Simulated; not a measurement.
# Pulling apart: C2, between Au (111) faces with pyramids, part 3 of 6

Aim: conductance and force as the electrodes are drawn apart.

DFT PBE, plane waves, PAW; relaxation of a junction, electrodes held but for their tips (the session's first sound run).

So far, conductance of the junction (G₀): step 3 (the open system, displacement 0 Å) 0.225.

### Step 5. Transmission between the leads, displacement 0.3 Å

This step: DFT PBE, plane waves, PAW; transmission of a junction between electrodes.

The transmission is computed for this geometry in the same way.

input.yaml reads:

```yaml
crystal:
  lattice:
    - [8.8246926292, 0.0, 0.0]
    - [4.4123463146, 7.6424079975, 0.0]
    - [0.0, 0.0, 26.8577452817]
  atoms:
    - { symbol: Au, position: [0.722222222, 0.722222222, 2.0e-10] }
    - { symbol: Au, position: [0.722222222, 0.055555556, 2.0e-10] }
    - { symbol: Au, position: [0.722222222, 0.388888889, 2.0e-10] }
    - { symbol: Au, position: [0.055555556, 0.722222222, 2.0e-10] }
    - { symbol: Au, position: [0.0555555557, 0.0555555557, 2.0e-10] }
    - { symbol: Au, position: [0.0555555557, 0.3888888887, 2.0e-10] }
    - { symbol: Au, position: [0.388888889, 0.722222222, 2.0e-10] }
    - { symbol: Au, position: [0.3888888887, 0.0555555557, 2.0e-10] }
    - { symbol: Au, position: [0.388888889, 0.388888889, 2.0e-10] }
    - { symbol: Au, position: [0.8333333333, 0.8333333333, 0.0894258657] }
    - { symbol: Au, position: [0.833333333, 0.166666667, 0.0894258657] }
    - { symbol: Au, position: [0.833333333, 0.5, 0.0894258657] }
    - { symbol: Au, position: [0.166666667, 0.833333333, 0.0894258657] }
    - { symbol: Au, position: [0.1666666667, 0.1666666667, 0.0894258657] }
    - { symbol: Au, position: [0.166666667, 0.5, 0.0894258657] }
    - { symbol: Au, position: [0.5, 0.833333333, 0.0894258657] }
    - { symbol: Au, position: [0.5, 0.166666667, 0.0894258657] }
    - { symbol: Au, position: [0.5, 0.5, 0.0894258657] }
    - { symbol: Au, position: [0.9444444443, 0.9444444443, 0.1788517312] }
    - { symbol: Au, position: [0.944444444, 0.277777778, 0.1788517312] }
    - { symbol: Au, position: [0.9444444443, 0.6111111113, 0.1788517312] }
    - { symbol: Au, position: [0.277777778, 0.944444444, 0.1788517312] }
    - { symbol: Au, position: [0.277777778, 0.277777778, 0.1788517312] }
    - { symbol: Au, position: [0.277777778, 0.611111111, 0.1788517312] }
    - { symbol: Au, position: [0.6111111113, 0.9444444443, 0.1788517312] }
    - { symbol: Au, position: [0.611111111, 0.277777778, 0.1788517312] }
    - { symbol: Au, position: [0.611111111, 0.611111111, 0.1788517312] }
    - { symbol: Au, position: [0.3934445757, 0.3934445757, 0.2652440593] }
    - { symbol: Au, position: [0.7131108486, 0.3934445757, 0.2652440593] }
    - { symbol: Au, position: [0.3934445757, 0.7131108486, 0.2652440593] }
    - { symbol: Au, position: [0.5, 0.5, 0.3567459633] }
    - { symbol: C, position: [0.5, 0.5, 0.4318099962] }
    - { symbol: C, position: [0.5, 0.5, 0.4787641382] }
    - { symbol: Au, position: [0.5, 0.5, 0.5538281711] }
    - { symbol: Au, position: [0.6065554243, 0.6065554243, 0.6453300751] }
    - { symbol: Au, position: [0.2868891514, 0.6065554243, 0.6453300751] }
    - { symbol: Au, position: [0.6065554243, 0.2868891514, 0.6453300751] }
    - { symbol: Au, position: [0.388888889, 0.388888889, 0.7317224032] }
    - { symbol: Au, position: [0.388888889, 0.722222222, 0.7317224032] }
    - { symbol: Au, position: [0.3888888887, 0.0555555557, 0.7317224032] }
    - { symbol: Au, position: [0.722222222, 0.388888889, 0.7317224032] }
    - { symbol: Au, position: [0.722222222, 0.722222222, 0.7317224032] }
    - { symbol: Au, position: [0.722222222, 0.055555556, 0.7317224032] }
    - { symbol: Au, position: [0.0555555557, 0.3888888887, 0.7317224032] }
    - { symbol: Au, position: [0.055555556, 0.722222222, 0.7317224032] }
    - { symbol: Au, position: [0.0555555557, 0.0555555557, 0.7317224032] }
    - { symbol: Au, position: [0.5, 0.5, 0.8211482687] }
    - { symbol: Au, position: [0.5, 0.833333333, 0.8211482687] }
    - { symbol: Au, position: [0.5, 0.166666667, 0.8211482687] }
    - { symbol: Au, position: [0.833333333, 0.5, 0.8211482687] }
    - { symbol: Au, position: [0.8333333333, 0.8333333333, 0.8211482687] }
    - { symbol: Au, position: [0.833333333, 0.166666667, 0.8211482687] }
    - { symbol: Au, position: [0.166666667, 0.5, 0.8211482687] }
    - { symbol: Au, position: [0.166666667, 0.833333333, 0.8211482687] }
    - { symbol: Au, position: [0.1666666667, 0.1666666667, 0.8211482687] }
    - { symbol: Au, position: [0.611111111, 0.611111111, 0.9105741342] }
    - { symbol: Au, position: [0.6111111113, 0.9444444443, 0.9105741342] }
    - { symbol: Au, position: [0.611111111, 0.277777778, 0.9105741342] }
    - { symbol: Au, position: [0.9444444443, 0.6111111113, 0.9105741342] }
    - { symbol: Au, position: [0.9444444443, 0.9444444443, 0.9105741342] }
    - { symbol: Au, position: [0.944444444, 0.277777778, 0.9105741342] }
    - { symbol: Au, position: [0.277777778, 0.611111111, 0.9105741342] }
    - { symbol: Au, position: [0.277777778, 0.944444444, 0.9105741342] }
    - { symbol: Au, position: [0.277777778, 0.277777778, 0.9105741342] }
kpoints:
  mp_grid: { grid: [4, 4, 1] }
scf:
  occupations: { method: fermi_dirac, width: 0.1 }
hamiltonian:
  xc: pbe
output:
  transmission:
    leads: [[55, 0]]
    e_range: [-0.42, 0.42]
    de: 0.035
    kmesh: [4, 4]
  write_potential: true
  write_density: true
  volumetric_format: npy
```

On the command line:

```bash
$ dft run input.yaml --threads 16 --pin off --max-ram 61440MiB --backend cuda --events-out ev --progress --plain --runs-dir out --max-vram 78GiB
```

Numbers of over 12 decimals in the logs are rounded to 6 here.

What it wrote:

```text
[...]
Crystal: 64 atoms, lattice volume = 1811.337 Å³
Basis set: ecut = 420 eV, 35447 PW (Γ)
Bands: 712, of which v1, the nominal top of the filled ones, is band 593 counted from 1 (592 counted from 0)
Symmetry: 12 space group operations
[...]
k-points: 4 of 16
[...]
SCF iter   1: F=—  HF=-815747.641692 eV  |F-HF|=—  |Δ(HF+E_count)|=         —  Δρ=5.01e-3  dr2=1.50e1  ethr=1.77e-3  ⟨swp⟩=6.0  Hψ=10783  notcnv=0  defer=266
[...]
SCF iter   6: F=—  HF=-815747.084450 eV  |F-HF|=—  |Δ(HF+E_count)|=   1.35e-2  Δρ=6.94e-4  dr2=8.08e-2  ethr=3.25e-5  ⟨swp⟩=2.0  Hψ=3854  notcnv=0  defer=327
[...]
SCF iter  10: F=—  HF=-815747.062271 eV  |F-HF|=—  |Δ(HF+E_count)|=   1.90e-2  Δρ=3.94e-6  dr2=8.29e-7  ethr=3.49e-9  ⟨swp⟩=2.0  Hψ=3913  notcnv=0  defer=328
[...]
SCF iter  12: F=-815747.062271 eV  HF=-815747.062271 eV  |F-HF|=3.96e-9  |Δ(HF+E_count)|=   2.35e-8  Δρ=4.64e-7  dr2=6.13e-9  ethr=8.43e-12  ⟨swp⟩=13.8  Hψ=14115  notcnv=0
SCF 1 converged in 12 iterations: F = -815747.062271 eV  dr2 = 6.13e-9
[...]
transmission: 18 of 152 steps passed
transmission: 32 of 152 steps passed
[...]
transmission: 152 of 152 steps passed
[...]
SCF converged after 12 iterations
[...]
--- Transmission ---
  basis      : 595 plane waves across, 38 finite elements along
  points     : 4, standing for a mesh of 4 x 4
  on the GPU : 4 of these points
[...]
filled         : 0.9 meV under the level at which it is neutral
    channels       : 7.687500e0 a spin
[...]
junction   : crystal 0 to crystal 0, -0.50 to 23.95 Å
    transmission   : 2.201957e-1 a spin
[...]
resistance     : 3.8591e-2 Ω µm² beyond half of each lead's own
```

Elapsed: 53 s, on 1 × NVIDIA GB200 with 16 threads of Arm Neoverse V2, shared host; peak memory 6.4 GiB; 6.7 min of CPU time.

Numbers from this step:

```yaml
energy_at_zero_smearing: -815746.6833 eV
transmission_at_the_energy_nearest_the_fermi_level_one_spin: 0.2202
step_of_the_lead_s_hamiltonian: 33.9 meV
conductance_of_the_junction: 0.2191 G₀
conductance_of_the_bulk_lead_a_3x3_cell_mean_over_the_mesh: 7.672 G₀
```

Table of transmission, one spin by energy, zero at the Fermi level:

```tsv
energy (eV)	transmission, one spin
-0.420	0.669
-0.385	0.481
-0.350	0.380
-0.315	0.320
-0.245	0.253
-0.210	0.243
-0.175	0.229
-0.140	0.225
-0.105	0.226
-0.070	0.223
-0.035	0.222
0.000	0.220
0.035	0.216
0.070	0.211
0.105	0.206
0.140	0.200
0.175	0.192
0.210	0.174
0.245	0.225
0.315	0.371
0.350	0.409
0.385	0.410
0.420	0.386
```

The conductance is 0.219 G₀. The conductance is 0.98 times that of the last run that gave one. The lead's Hamiltonian steps by 33.9 meV, which the program calls too much for a lead. The largest term of the program's error estimate is 120 %, from the k-mesh.

### Step 6. Relaxing the junction, displacement 0.6 Å

This step: DFT PBE, plane waves, PAW; relaxation of a junction, electrodes held but for their tips.

The electrodes are moved to a displacement of 0.6 Å, starting from the last relaxed geometry, with the added length put in thirds behind each tip atom and into one gap between the tips; the free atoms then relax.

The cell differs from the one that the last finished run ended in (c 26.858 → 27.158 Å).

input.yaml reads:

```yaml
crystal:
  lattice:
    - [8.8246926292, 0.0, 0.0]
    - [4.4123463146, 7.6424079975, 0.0]
    - [0.0, 0.0, 27.1577452817]
  atoms:
    - { symbol: Au, position: [0.722222222, 0.722222222, 0.0] }
    - { symbol: Au, position: [0.722222222, 0.055555556, 0.0] }
    - { symbol: Au, position: [0.722222222, 0.388888889, 0.0] }
    - { symbol: Au, position: [0.055555556, 0.722222222, 0.0] }
    - { symbol: Au, position: [0.055555556, 0.055555556, 0.0] }
    - { symbol: Au, position: [0.055555556, 0.388888889, 0.0] }
    - { symbol: Au, position: [0.388888889, 0.722222222, 0.0] }
    - { symbol: Au, position: [0.388888889, 0.055555556, 0.0] }
    - { symbol: Au, position: [0.388888889, 0.388888889, 0.0] }
    - { symbol: Au, position: [0.833333333, 0.833333333, 0.088438016] }
    - { symbol: Au, position: [0.833333333, 0.166666667, 0.088438016] }
    - { symbol: Au, position: [0.833333333, 0.5, 0.088438016] }
    - { symbol: Au, position: [0.166666667, 0.833333333, 0.088438016] }
    - { symbol: Au, position: [0.166666667, 0.166666667, 0.088438016] }
    - { symbol: Au, position: [0.166666667, 0.5, 0.088438016] }
    - { symbol: Au, position: [0.5, 0.833333333, 0.088438016] }
    - { symbol: Au, position: [0.5, 0.166666667, 0.088438016] }
    - { symbol: Au, position: [0.5, 0.5, 0.088438016] }
    - { symbol: Au, position: [0.944444444, 0.944444444, 0.176876033] }
    - { symbol: Au, position: [0.944444444, 0.277777778, 0.176876033] }
    - { symbol: Au, position: [0.944444444, 0.611111111, 0.176876033] }
    - { symbol: Au, position: [0.277777778, 0.944444444, 0.176876033] }
    - { symbol: Au, position: [0.277777778, 0.277777778, 0.176876033] }
    - { symbol: Au, position: [0.277777778, 0.611111111, 0.176876033] }
    - { symbol: Au, position: [0.611111111, 0.944444444, 0.176876033] }
    - { symbol: Au, position: [0.611111111, 0.277777778, 0.176876033] }
    - { symbol: Au, position: [0.611111111, 0.611111111, 0.176876033] }
    - { symbol: Au, position: [0.393444576, 0.393444576, 0.262314022] }
    - { symbol: Au, position: [0.713110849, 0.393444576, 0.262314022] }
    - { symbol: Au, position: [0.393444576, 0.713110849, 0.262314022] }
    - { symbol: Au, position: [0.5, 0.5, 0.356487334] }
    - { symbol: C, position: [0.5, 0.5, 0.430722167] }
    - { symbol: C, position: [0.5, 0.5, 0.480839817] }
    - { symbol: Au, position: [0.5, 0.5, 0.55507465] }
    - { symbol: Au, position: [0.606555424, 0.606555424, 0.649247962] }
    - { symbol: Au, position: [0.286889151, 0.606555424, 0.649247962] }
    - { symbol: Au, position: [0.606555424, 0.286889151, 0.649247962] }
    - { symbol: Au, position: [0.388888889, 0.388888889, 0.734685951] }
    - { symbol: Au, position: [0.388888889, 0.722222222, 0.734685951] }
    - { symbol: Au, position: [0.388888889, 0.055555556, 0.734685951] }
    - { symbol: Au, position: [0.722222222, 0.388888889, 0.734685951] }
    - { symbol: Au, position: [0.722222222, 0.722222222, 0.734685951] }
    - { symbol: Au, position: [0.722222222, 0.055555556, 0.734685951] }
    - { symbol: Au, position: [0.055555556, 0.388888889, 0.734685951] }
    - { symbol: Au, position: [0.055555556, 0.722222222, 0.734685951] }
    - { symbol: Au, position: [0.055555556, 0.055555556, 0.734685951] }
    - { symbol: Au, position: [0.5, 0.5, 0.823123967] }
    - { symbol: Au, position: [0.5, 0.833333333, 0.823123967] }
    - { symbol: Au, position: [0.5, 0.166666667, 0.823123967] }
    - { symbol: Au, position: [0.833333333, 0.5, 0.823123967] }
    - { symbol: Au, position: [0.833333333, 0.833333333, 0.823123967] }
    - { symbol: Au, position: [0.833333333, 0.166666667, 0.823123967] }
    - { symbol: Au, position: [0.166666667, 0.5, 0.823123967] }
    - { symbol: Au, position: [0.166666667, 0.833333333, 0.823123967] }
    - { symbol: Au, position: [0.166666667, 0.166666667, 0.823123967] }
    - { symbol: Au, position: [0.611111111, 0.611111111, 0.911561984] }
    - { symbol: Au, position: [0.611111111, 0.944444444, 0.911561984] }
    - { symbol: Au, position: [0.611111111, 0.277777778, 0.911561984] }
    - { symbol: Au, position: [0.944444444, 0.611111111, 0.911561984] }
    - { symbol: Au, position: [0.944444444, 0.944444444, 0.911561984] }
    - { symbol: Au, position: [0.944444444, 0.277777778, 0.911561984] }
    - { symbol: Au, position: [0.277777778, 0.611111111, 0.911561984] }
    - { symbol: Au, position: [0.277777778, 0.944444444, 0.911561984] }
    - { symbol: Au, position: [0.277777778, 0.277777778, 0.911561984] }
kpoints:
  mp_grid: { grid: [2, 2, 1] }
scf:
  occupations: { method: fermi_dirac, width: 0.1 }
hamiltonian:
  xc: pbe
relax:
  constraints:
    - { sites: [0, 1, 2, 3, 4, 5, 6, 7, 8, 9, 10, 11, 12, 13, 14, 15, 16, 17, 18, 19, 20, 21, 22, 23, 24, 25, 26, 37, 38, 39, 40, 41, 42, 43, 44, 45, 46, 47, 48, 49, 50, 51, 52, 53, 54, 55, 56, 57, 58, 59, 60, 61, 62, 63] }
  f_tol: 0.05
  max_steps: 45
```

What it wrote:

```text
[...]
Crystal: 64 atoms, lattice volume = 1831.570 Å³
Basis set: ecut = 420 eV, 35797 PW (Γ), exchange–correlation on 120×120×384 points (8 copies of the dense FFT grid, shifted against one another)
Bands: 712, of which v1, the nominal top of the filled ones, is band 593 counted from 1 (592 counted from 0)
Symmetry: 12 space group operations
[...]
k-points: 2 of 4
[...]
- { symbol: Au, position: [0.833333, 0.166666667, 0.088438] }
    - { symbol: Au, position: [0.833333, 0.500000, 0.088438] }
    - { symbol: Au, position: [0.166667, 0.833333333, 0.088438] }
[...]
- { symbol: C, position: [0.5, 0.500000, 0.432530] }
    - { symbol: C, position: [0.5, 0.500000, 0.479032] }
[...]
- { symbol: Au, position: [0.944444, 0.277778, 0.911562] }
    - { symbol: Au, position: [0.277778, 0.611111111, 0.911562] }
    - { symbol: Au, position: [0.277778, 0.944444, 0.911562] }
    - { symbol: Au, position: [0.277777778, 0.277778, 0.911562] }
[key lines of the parts left out:]
SCF converged after 4 iterations
```

Run time: 4.4 s. Hardware: 1 × NVIDIA GB200 with 16 threads; peak memory 1.6 GiB; 12 s of CPU time.

The steps of the relaxation:

```tsv
step	energy less that of the first step (eV)	largest force component (eV/Å)
1	0.0000	5.0726
2	-0.2574	1.6921
3	-0.2784	0.4503
4	-0.2800	0.0200
5	-0.2800	0.0275
```

Forces are held to the 12 operations that the run works with; a distortion that breaks them can't arise in this run.

The atoms that moved most (Å):

```tsv
atom	dx	dy	dz	length
C33	0.000	0.000	-0.049	0.049
C32	0.000	0.000	0.049	0.049
Au34	0.000	0.000	-0.040	0.040
Au31	0.000	0.000	0.040	0.040
Au37	0.000	0.010	-0.020	0.023
Au36	0.008	-0.005	-0.020	0.023
Au35	-0.008	-0.005	-0.020	0.023
Au29	-0.008	0.005	0.020	0.023
```

The largest force component on a free atom ends at 0.028 eV/Å, under the limit of 0.05. The apex atoms end 5.31 Å apart, and their nearest bridge atoms lie at 2.03 Å (Au–C) and 2.03 Å (Au–C).

(Part 3 of 6 ends here.)

[Logs are printed without paths, hosts, clocks, repeated set-up lines and the standing remarks that a program may print on its own settings, such as how far it seeks lower states.]

[Hosts, paths, dates, database ids (printed as entryN), source tags and the programs' standing remarks are cut or masked in the printed files.]
